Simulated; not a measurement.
# I(V) of Li(110) / 5.25 Å vacuum / Li(110)

How far does the current of Li(110) / 5.25 Å vacuum / Li(110) stay linear?

Main program and level: unnamed code; plane-wave DFT, PBE, PAW files; density and current solved under bias between two reservoirs (Landauer), atoms on ideal sites.

### Step 1. The structure

The cell holds 20 atoms: 20 Li. Its edges and angles: a = 3.040 Å, b = 3.040 Å, c = 63.925 Å, α = 90.0°, β = 90.0°, γ = 109.5°. It derives from Li. Regions: left lead, 10 atoms (10 Li); right lead, 10 atoms (10 Li). Vacuum lies along c.

### Step 2. The bias sweep

The density is solved on a 7×7 mesh with one point along the slab's normal, since vacuum closes the cell; the transmission takes a finer 14×14 mesh, because tunnelling weighs small parts of the zone. The current is taken at 300 K, and the energy step of 0.036 eV resolves that Fermi function; the density is filled with the wider smearing of 0.1 eV, which the coarser mesh needs. The outer part of each lead acts as a reservoir.

input.yaml

```yaml
crystal:
  lattice:
    - [1.755, -2.481944802, 0.0]
    - [1.755, 2.481944802, 0.0]
    - [0.0, 0.0, 63.9250064354]
  atoms:
    - { symbol: Li, position: [0.0, 0.0, 0.1095033132] }
    - { symbol: Li, position: [0.5, 0.5, 0.1483291959] }
    - { symbol: Li, position: [0.0, 0.0, 0.1871550786] }
    - { symbol: Li, position: [0.5, 0.5, 0.2259809613] }
    - { symbol: Li, position: [0.0, 0.0, 0.264806844] }
    - { symbol: Li, position: [0.5, 0.5, 0.3036327267] }
    - { symbol: Li, position: [0.0, 0.0, 0.3424586094] }
    - { symbol: Li, position: [0.5, 0.5, 0.3812844921] }
    - { symbol: Li, position: [0.0, 0.0, 0.4201103748] }
    - { symbol: Li, position: [0.5, 0.5, 0.4589362576] }
    - { symbol: Li, position: [0.5, 0.5, 0.5410637424] }
    - { symbol: Li, position: [0.0, 0.0, 0.5798896252] }
    - { symbol: Li, position: [0.5, 0.5, 0.6187155079] }
    - { symbol: Li, position: [0.0, 0.0, 0.6575413906] }
    - { symbol: Li, position: [0.5, 0.5, 0.6963672733] }
    - { symbol: Li, position: [0.0, 0.0, 0.735193156] }
    - { symbol: Li, position: [0.5, 0.5, 0.7740190387] }
    - { symbol: Li, position: [0.0, 0.0, 0.8128449214] }
    - { symbol: Li, position: [0.5, 0.5, 0.8516708041] }
    - { symbol: Li, position: [0.0, 0.0, 0.8904966868] }
kpoints:
  mp_grid: { grid: [7, 7, 1] }
hamiltonian:
  xc: pbe
scf:
  occupations: { method: fermi_dirac, width: 0.1 }
  max_iter: 80
output:
  current_voltage:
    leads: [[4, 6], [14, 16]]
    bias: [0.3, 0.6, 1.0, 1.5, 2.0, 2.5, 3.0]
    kmesh: [14, 14]
    de: 0.036
    electrode_ends: [9, 10]
  write_potential: true
  write_density: true
  volumetric_format: npy
  elf: true
```

Command:

```
dft run input.yaml --threads 8 --pin off --max-ram 14336MiB --backend cpu --events-out ev --progress --plain --runs-dir out
```

Numbers of over 12 decimals in the logs are rounded to 6 here.

Log:

```text
Engine: dft, aarch64-unknown-linux-gnu
Pseudopotentials: kind: paw
Pseudopotential: Li, paw, valence charge 3, recommended cutoff 420 eV (normal), Li.paw
Functional definition: PBE
  parameter kappa = 0.804
  parameter beta = 0.066725
  exchange = pbe_x(kappa = kappa, mu = beta*pi^2/3)
  correlation = pbe_c(beta = beta)
Crystal: 20 atoms, lattice volume = 556.891 Å³
Basis set: ecut = 420 eV, 10797 PW (Γ)
Bands: 50, of which v1, the nominal top of the filled ones, is band 30 counted from 1 (29 counted from 0)
Symmetry: 8 space group operations
Space group: Cmmm (ITA 65), of the structure as read, at distance tolerance 8.2e-5 Å
k-points: 16 of 49
Non-local potential: Li, projectors of the file, l = 0: 3, l = 1: 2, l = 2: 1
PAW form: soft (Blöchl's): semilocal exchange-correlation on the pseudo side does not see the compensation charge
PAW one-centre angular grid: Li, 110 points (default); XC on 64 Gauss nodes
Initial density: superposition of atomic densities (neutral atoms: chi_scale 0, normalization atom), corrected by the library's trained network
Initial wavefunctions: pseudopotential atomic-orbital guess
Functional: x = pbe(κ = 0.804, μ = 0.219515), c = pbe(β = 0.066725)
SCF iter   1: F=—  HF=-4092.898730 eV  |F-HF|=—  |Δ(HF+E_count)|=         —  Δρ=9.07e-4  dr2=3.41e-1  ethr=1.77e-3  ⟨swp⟩=12.8  Hψ=5216  notcnv=0  defer=15
preconditioner: auto → LDOS  [metal: Δε(μ)=0.044 eV  Ē_g=3.686 eV  σ=0.100 eV  W_gap=0.11  n_scr=38 (ndim 8)  ℏωp=7.0 eV  f_vac=0.165  D(μ)=9.94/eV (n_scr^D=36)  β→1.0]
SCF iter   2: F=—  HF=-4092.899504 eV  |F-HF|=—  |Δ(HF+E_count)|=   7.74e-4  Δρ=4.94e-4  dr2=2.43e-2  ethr=5.69e-4  ⟨swp⟩=1.9  Hψ=977  notcnv=0  defer=22
SCF iter   3: F=—  HF=-4092.899825 eV  |F-HF|=—  |Δ(HF+E_count)|=   3.21e-4  Δρ=1.83e-4  dr2=1.47e-3  ethr=4.05e-5  ⟨swp⟩=1.4  Hψ=802  notcnv=0  defer=22
SCF iter   4: F=—  HF=-4092.900081 eV  |F-HF|=—  |Δ(HF+E_count)|=   2.56e-4  Δρ=5.75e-5  dr2=1.16e-4  ethr=2.45e-6  ⟨swp⟩=1.6  Hψ=870  notcnv=0  defer=22
SCF iter   5: F=—  HF=-4092.900105 eV  |F-HF|=—  |Δ(HF+E_count)|=   2.44e-5  Δρ=1.41e-5  dr2=8.04e-6  ethr=1.93e-7  ⟨swp⟩=1.9  Hψ=888  notcnv=0  defer=22
SCF iter   6: F=—  HF=-4092.900116 eV  |F-HF|=—  |Δ(HF+E_count)|=   1.13e-5  Δρ=2.07e-6  dr2=7.48e-8  ethr=1.67e-10  ⟨swp⟩=18.6  Hψ=3629  notcnv=0
SCF iter   7: F=-4092.900116 eV  HF=-4092.900116 eV  |F-HF|=9.05e-11  |Δ(HF+E_count)|=   3.35e-8  Δρ=4.34e-7  dr2=2.64e-9  ethr=1.25e-10  ⟨swp⟩=1.8  Hψ=1991  notcnv=0
SCF 1 converged in 7 iterations: F = -4092.900116 eV  dr2 = 2.64e-9
  greatest PAW one-centre occupation: 1.000 electrons in one spin orbital (limit 2), on the Li atom at site 19 (counted from 0), in its partial waves of l = 0
bias +0 V, iteration  1: dr2 1.35e-2 eV, mean Fermi level -0.0121 eV
bias +0 V, iteration  2: dr2 4.07e-5 eV, mean Fermi level -0.0098 eV
bias +0 V, iteration  3: dr2 1.80e-6 eV, mean Fermi level -0.0093 eV
bias +0 V, iteration  4: dr2 2.92e-7 eV, mean Fermi level -0.0092 eV
bias +0 V, iteration  5: dr2 9.72e-8 eV, mean Fermi level -0.0090 eV
bias +0.3 V, iteration  1: dr2 3.16e1 eV, mean Fermi level -0.0158 eV
bias +0.3 V, iteration  2: dr2 2.22e-1 eV, mean Fermi level -0.0125 eV
bias +0.3 V, iteration  3: dr2 3.11e-2 eV, mean Fermi level -0.0102 eV
bias +0.3 V, iteration  4: dr2 8.65e-4 eV, mean Fermi level -0.0103 eV
bias +0.3 V, iteration  5: dr2 1.02e-5 eV, mean Fermi level -0.0103 eV
bias +0.3 V, iteration  6: dr2 2.73e-7 eV, mean Fermi level -0.0103 eV
bias +0.3 V, iteration  7: dr2 8.70e-8 eV, mean Fermi level -0.0103 eV
bias +0.6 V, iteration  1: dr2 1.35e-2 eV, mean Fermi level -0.0139 eV
bias +0.6 V, iteration  2: dr2 9.88e-5 eV, mean Fermi level -0.0142 eV
bias +0.6 V, iteration  3: dr2 1.52e-5 eV, mean Fermi level -0.0144 eV
bias +0.6 V, iteration  4: dr2 1.68e-6 eV, mean Fermi level -0.0145 eV
bias +0.6 V, iteration  5: dr2 4.02e-8 eV, mean Fermi level -0.0145 eV
bias +1 V, iteration  1: dr2 5.90e-2 eV, mean Fermi level -0.0209 eV
bias +1 V, iteration  2: dr2 1.40e-3 eV, mean Fermi level -0.0215 eV
bias +1 V, iteration  3: dr2 3.74e-4 eV, mean Fermi level -0.0218 eV
bias +1 V, iteration  4: dr2 1.97e-6 eV, mean Fermi level -0.0219 eV
bias +1 V, iteration  5: dr2 2.65e-7 eV, mean Fermi level -0.0219 eV
bias +1 V, iteration  6: dr2 4.94e-8 eV, mean Fermi level -0.0220 eV
bias +1.5 V, iteration  1: dr2 1.79e-1 eV, mean Fermi level -0.0316 eV
bias +1.5 V, iteration  2: dr2 1.79e-2 eV, mean Fermi level -0.0333 eV
bias +1.5 V, iteration  3: dr2 6.74e-4 eV, mean Fermi level -0.0333 eV
bias +1.5 V, iteration  4: dr2 1.23e-4 eV, mean Fermi level -0.0343 eV
bias +1.5 V, iteration  5: dr2 7.09e-6 eV, mean Fermi level -0.0342 eV
bias +1.5 V, iteration  6: dr2 1.17e-6 eV, mean Fermi level -0.0343 eV
bias +1.5 V, iteration  7: dr2 1.10e-7 eV, mean Fermi level -0.0343 eV
bias +1.5 V, iteration  8: dr2 3.76e-9 eV, mean Fermi level -0.0343 eV
bias +2 V, iteration  1: dr2 1.34e-1 eV, mean Fermi level -0.0482 eV
bias +2 V, iteration  2: dr2 3.94e-2 eV, mean Fermi level -0.0504 eV
bias +2 V, iteration  3: dr2 5.10e-3 eV, mean Fermi level -0.0530 eV
bias +2 V, iteration  4: dr2 3.21e-4 eV, mean Fermi level -0.0541 eV
bias +2 V, iteration  5: dr2 1.33e-5 eV, mean Fermi level -0.0545 eV
bias +2 V, iteration  6: dr2 3.83e-6 eV, mean Fermi level -0.0544 eV
bias +2 V, iteration  7: dr2 7.74e-7 eV, mean Fermi level -0.0544 eV
bias +2 V, iteration  8: dr2 1.03e-7 eV, mean Fermi level -0.0544 eV
bias +2 V, iteration  9: dr2 1.08e-8 eV, mean Fermi level -0.0544 eV
[...]
bias +2.5 V, iteration  8: dr2 4.30e-7 eV, mean Fermi level -0.0697 eV
bias +2.5 V, iteration  9: dr2 4.16e-8 eV, mean Fermi level -0.0697 eV
bias +3 V, iteration  1: dr2 1.64e-1 eV, mean Fermi level -0.0797 eV
bias +3 V, iteration  2: dr2 2.12e-2 eV, mean Fermi level -0.0804 eV
bias +3 V, iteration  3: dr2 5.19e-4 eV, mean Fermi level -0.0790 eV
bias +3 V, iteration  4: dr2 7.26e-4 eV, mean Fermi level -0.0802 eV
bias +3 V, iteration  5: dr2 2.46e-4 eV, mean Fermi level -0.0788 eV
bias +3 V, iteration  6: dr2 4.63e-5 eV, mean Fermi level -0.0792 eV
bias +3 V, iteration  7: dr2 5.03e-6 eV, mean Fermi level -0.0791 eV
bias +3 V, iteration  8: dr2 1.51e-6 eV, mean Fermi level -0.0791 eV
bias +3 V, iteration  9: dr2 3.95e-7 eV, mean Fermi level -0.0791 eV
bias +3 V, iteration 10: dr2 3.79e-8 eV, mean Fermi level -0.0791 eV
transmission: 205 of 1995 steps passed
transmission: 399 of 1995 steps passed
[...]
transmission: 1995 of 1995 steps passed
WARN: The output density's exchange-correlation potential varies sharply where the density is thin. Do not read a vacuum level from v_tot or v_xc, or from such a field of the output density. On a cell that repeats whose density bears no net charge and no dipole along the vacuum's axis use v_es (v_loc + v_h of the components); under efield.dipole_correction with no amplitude use v_es + v_field, which holds any externa [...]
SCF converged after 7 iterations
Free energy (F): -4092.900116 eV
Harris-Foulkes:  -4092.900116 eV  (|F-HF|=9.05e-11)
Internal energy: -4092.576471 eV  (E = F + TS)
E sigma→0 (E₀):  -4092.738294 eV
Entropy (-TS):   -0.323646 eV (-16.182 meV/atom)
Fermi energy:    -0.008101 eV
--- Per-component energies (eV) ---
  E_band       = -1895.491062
  E_kinetic    = 418.383884
  E_local      = -13372.885070  (includes V_loc(G=0)·N_el)
  E_nonlocal   = -665.529847
  E_hartree    = 6115.993917
  E_xc         = -198.022068
  E_vxc        = -254.796334  (∫ρ·V_xc dr)
  E_paw        = -420.003410  (= ΣΔE_a)
  E_vpaw       = -252.649851  (= ΣTr[D̂ρ^β])
  E_aug_tail   = 0.000246  (compensation charges beyond the density's cutoff)
  E_ewald      = 4029.485876
  E_smearing   = -0.323646  (= −TS)
  E_closure    = 0.000000  (closes the sum)
  Σ components = -4092.900116   (vs F -4092.900116, Δ=0.00e0)
--- Band table (eV; the first three rows and the last of 16) ---
  k-point 0: bands = [... 26 lower, -2.8961, -2.8775, -2.5396, -2.5090, -2.1112, -2.0622, -1.6124, -1.5333, ... 16 higher]
  k-point 1: bands = [... 26 lower, -2.6112, -2.5933, -2.2535, -2.2239, -1.8223, -1.7751, -1.3182, -1.2424, ... 16 higher]
  k-point 2: bands = [... 26 lower, -1.7675, -1.7515, -1.4139, -1.3878, -0.9856, -0.9446, -0.4806, -0.4161, ... 16 higher]
  k-point 15: bands = [... 26 lower, 0.4157, 0.4289, 0.8212, 0.8418, 1.3117, 1.3426, 1.8871, 1.9330, ... 16 higher]
--- Current–voltage curve ---
  leads      : [4, 6] from 7.00 to 29.34 and [14, 16] from 34.59 to 56.93 Å, reservoirs outside 21.21 and 42.71
  electrodes : end at 29.34 and 34.59 Å
  density    : 110 bands, filled at a thermal energy of 1.000e-1 eV; current at 300 K
  bias (V)   current (A)   every other point   every other energy   edges, levels   drop (V)   electrons moved   misfit (meV)   iterations
        +0      0.0000e0            0.0000e0             0.0000e0        0.0000e0     +0.000            0.00e0           16.5   5
      +0.3     4.5722e-6           4.5610e-6            4.5723e-6      6.9490e-11     +0.251           3.96e-3           19.8   7
      +0.6     8.3965e-6           8.6444e-6            8.3959e-6      2.0336e-10     +0.509           6.81e-3           31.2   5
        +1     1.1323e-5           1.1090e-5            1.1324e-5       1.4683e-9     +0.874           9.07e-3           44.9   6
      +1.5     1.0710e-5           1.0704e-5            1.0710e-5      3.0788e-11     +1.355           1.22e-2           55.7   8
        +2     6.9208e-6           6.9472e-6            6.9207e-6      8.7235e-11     +1.851           1.16e-2          112.1   9
      +2.5     4.2636e-6           4.2224e-6            4.2631e-6      1.0780e-10     +2.361           1.33e-2          155.4   9
        +3     2.9707e-6           3.0559e-6            2.9722e-6      3.4504e-10     +2.863           1.99e-2          178.4   10
  At 0 V the conductance is 1.5464e-5 S, 1.7751e14 S/m².
```

It took 16 min on 8 threads of Arm Neoverse N1, shared host; peak memory 3.5 GiB.

This step gave:

```yaml
free_energy: -4092.9001 eV
energy_at_zero_smearing: -4092.7383 eV
fermi_energy: -0.008101 eV
conductance_at_0_v: 1.78e14 S/m²
conductance_at_0_v_per_cell: 0.1996 G₀
current_at_0p3_v: 4.57e-6 A
voltage_drop_at_0p3_v: 0.2510 V
current_at_0p6_v: 8.40e-6 A
voltage_drop_at_0p6_v: 0.5092 V
current_at_1_v: 1.13e-5 A
voltage_drop_at_1_v: 0.8736 V
current_at_1p5_v: 1.07e-5 A
voltage_drop_at_1p5_v: 1.355 V
current_at_2_v: 6.92e-6 A
voltage_drop_at_2_v: 1.851 V
current_at_2p5_v: 4.26e-6 A
```

Cell area 8.712 Å². Table of current through one cell, I by bias:

| bias (V) | current through one cell, I (μA) |
| --- | --- |
| 0.00 | 0 |
| 0.30 | 4.57 |
| 0.60 | 8.40 |
| 1.00 | 11.3 |
| 1.50 | 10.7 |
| 2.00 | 6.92 |
| 2.50 | 4.26 |
| 3.00 | 2.97 |

Curves for up to five of the biases; the window between the two Fermi levels is ±V/2. Table of transmission per spin, zone mean by energy, zero at the mean Fermi level; read off at these points:

| energy (eV) | 0 V | 0.6 V | 1.5 V | 2 V | 3 V |
| --- | --- | --- | --- | --- | --- |
| -1.75 | - | - | - | - | 0.00210 |
| -1.50 | - | - | - | - | 0.00498 |
| -1.25 | - | - | - | 0.0201 | 0.00854 |
| -1.00 | - | - | 0.0416 | 0.0288 | 0.00948 |
| -0.75 | - | - | 0.0606 | 0.0401 | 0.0104 |
| -0.50 | - | 0.109 | 0.0845 | 0.0435 | 0.0113 |
| -0.25 | 0.155 | 0.151 | 0.0926 | 0.0429 | 0.0116 |
| 0.00 | 0.200 | 0.192 | 0.0913 | 0.0485 | 0.0132 |
| 0.25 | 0.229 | 0.199 | 0.102 | 0.0462 | 0.0147 |
| 0.50 | - | 0.190 | 0.0914 | 0.0477 | 0.0162 |
| 0.75 | - | - | 0.0931 | 0.0495 | 0.0125 |
| 1.00 | - | - | 0.0915 | 0.0420 | 0.0132 |
| 1.25 | - | - | - | 0.0374 | 0.0184 |
| 1.50 | - | - | - | - | 0.0329 |
| 1.75 | - | - | - | - | 0.109 |

The open channels of the leads at 0 V, zone mean by energy, zero at the Fermi level:

| energy (eV) | channels left | channels right |
| --- | --- | --- |
| -0.288 | 0.770 | 0.770 |
| -0.252 | 0.801 | 0.801 |
| -0.216 | 0.821 | 0.821 |
| -0.180 | 0.821 | 0.821 |
| -0.144 | 0.801 | 0.801 |
| -0.108 | 0.821 | 0.821 |
| -0.072 | 0.821 | 0.821 |
| -0.036 | 0.842 | 0.842 |
| 0.000 | 0.883 | 0.883 |
| 0.036 | 0.883 | 0.883 |
| 0.072 | 0.862 | 0.862 |
| 0.108 | 0.883 | 0.883 |
| 0.144 | 0.883 | 0.883 |
| 0.180 | 0.903 | 0.903 |
| 0.216 | 0.903 | 0.903 |
| 0.252 | 0.903 | 0.903 |
| 0.288 | 0.883 | 0.883 |

Hartree potential energy less that at 0 V, planar mean against z:

| z (Å) | 0.3 V (eV) | 0.6 V (eV) | 1 V (eV) | 1.5 V (eV) | 2 V (eV) | 2.5 V (eV) | 3 V (eV) |
| --- | --- | --- | --- | --- | --- | --- | --- |
| 5 | 0.141 | 0.282 | 0.472 | 0.712 | 0.939 | 1.17 | 1.41 |
| 10 | 0.147 | 0.292 | 0.484 | 0.723 | 0.954 | 1.19 | 1.43 |
| 15 | 0.133 | 0.266 | 0.450 | 0.688 | 0.922 | 1.16 | 1.40 |
| 20 | 0.128 | 0.260 | 0.444 | 0.678 | 0.906 | 1.14 | 1.38 |
| 25 | 0.132 | 0.265 | 0.442 | 0.665 | 0.892 | 1.13 | 1.37 |
| 30 | 0.132 | 0.256 | 0.421 | 0.656 | 0.880 | 1.13 | 1.40 |
| 35 | -0.137 | -0.275 | -0.463 | -0.712 | -0.972 | -1.23 | -1.48 |
| 40 | -0.132 | -0.270 | -0.465 | -0.726 | -1.00 | -1.27 | -1.53 |
| 45 | -0.133 | -0.274 | -0.471 | -0.733 | -1.01 | -1.27 | -1.53 |
| 50 | -0.144 | -0.292 | -0.495 | -0.755 | -1.02 | -1.29 | -1.54 |
| 55 | -0.151 | -0.305 | -0.513 | -0.777 | -1.05 | -1.32 | -1.58 |
| 60 | -0.119 | -0.242 | -0.407 | -0.617 | -0.834 | -1.04 | -1.25 |

Electrostatic potential energy in the ca plane at fractional y = 0.000, with atoms of Li within 0.2 Å of it. With pseudopotentials it is smooth inside the atoms' cores, unlike the true potential.

Ten even steps from '0' (-27 eV) to '9' (3 eV), each cell a mean:
```
97200589999999861027899999998400378999999999
98756899999999986568999999998755789999999999
99888999999999998889999999999988899999999999
99999999999999999999999999999999999999999999
99999999999999999999999999999998999999999999
99877899999999988788999999999877889999999999
98412789999999873147999999998622589999999999
97100489999999850016899999998300278999999999
```
Columns run along c (16.0 Å, from fractional 0.72 to 0.97 of the cell; values clipped at the 3rd and 97th percentile), rows up along a (3.0 Å). Atoms in or near the plane, at fractional coordinates: Li at (0.74, 0.00), Li at (0.81, 0.00), Li at (0.89, 0.00).

Valence density in the ca plane at fractional y = 0.000, with atoms of Li within 0.2 Å of it. It is the smooth field of the valence electrons, not physical close to the nuclei.

Ten steps, logarithmic in the rise over the least value, from '0' (0.0 e/Å³) to '9' (7.4 e/Å³), each cell a mean:
```
11687211111111127861111111111488400000000000
11132111111111112311111111111122100000000000
11111111111111111111111111111111000000000000
11111111111111111111111111111111000000000000
11111111111111111111111111111111000000000000
11111111111111111111111111111111000000000000
11365111111111114641111111111256200000000000
11798311111111138972111111111599500000000000
```
Columns run along c (16.0 Å, from fractional 0.72 to 0.97 of the cell), rows up along a (3.0 Å). Atoms in or near the plane, at fractional coordinates: Li at (0.74, 0.00), Li at (0.81, 0.00), Li at (0.89, 0.00).

ELF in the ca plane at fractional y = 0.000, with atoms of Li within 0.2 Å of it. It is the smooth field of the valence electrons, not physical close to the nuclei.

Ten even steps from '0' (0.02 × 1e-1) to '9' (9.87 × 1e-1), each cell a mean:
```
30498115666665107950256665540289300111000000
41010035665665300101466555552011002221000000
64211356655566531124666555565321244421000000
66545566655566665456666555566776665431000000
65433566655566653345666555566654565431000000
52000146655566410002566555554100023321000000
30154025666665203620366655541045101211000000
20699114666665119970256665530399600111000000
```
Columns run along c (16.0 Å, from fractional 0.72 to 0.97 of the cell), rows up along a (3.0 Å). Atoms in or near the plane, at fractional coordinates: Li at (0.74, 0.00), Li at (0.81, 0.00), Li at (0.89, 0.00).

The biased cycles converged, and the potential of a lead differs from one period to the next by at most 178 meV, more than the few hundredths of an eV wanted.

By hand: at 3 V the transmission averages 0.0128 per spin between −V/2 and V/2, so I ≈ G0 T V = 7.748×10⁻⁵ S × 0.0128 × 3 V = 3.0e-6 A, against 3.0e-6 A from the program's sum.

### Step 3. Slope of the curve

This step: plane-wave DFT, PBE, PAW files; density and current solved under bias between two reservoirs (Landauer), differences of the sweep.

Table of dI/dV by differences by bias:

| bias (V) | dI/dV by differences (G0 a cell) |
| --- | --- |
| 0.15 | 0.197 |
| 0.45 | 0.165 |
| 0.80 | 0.0944 |
| 1.25 | -0.0158 |
| 1.75 | -0.0978 |
| 2.25 | -0.0686 |
| 2.75 | -0.0334 |

(Continued in part 2 of 2.)

[Logs are printed without paths, hosts, clocks, repeated set-up lines and the standing remarks that a program may print on its own settings, such as how far it seeks lower states.]

[Hosts, paths, dates, database ids (printed as entryN), source tags and the programs' standing remarks are cut or masked in the printed files.]
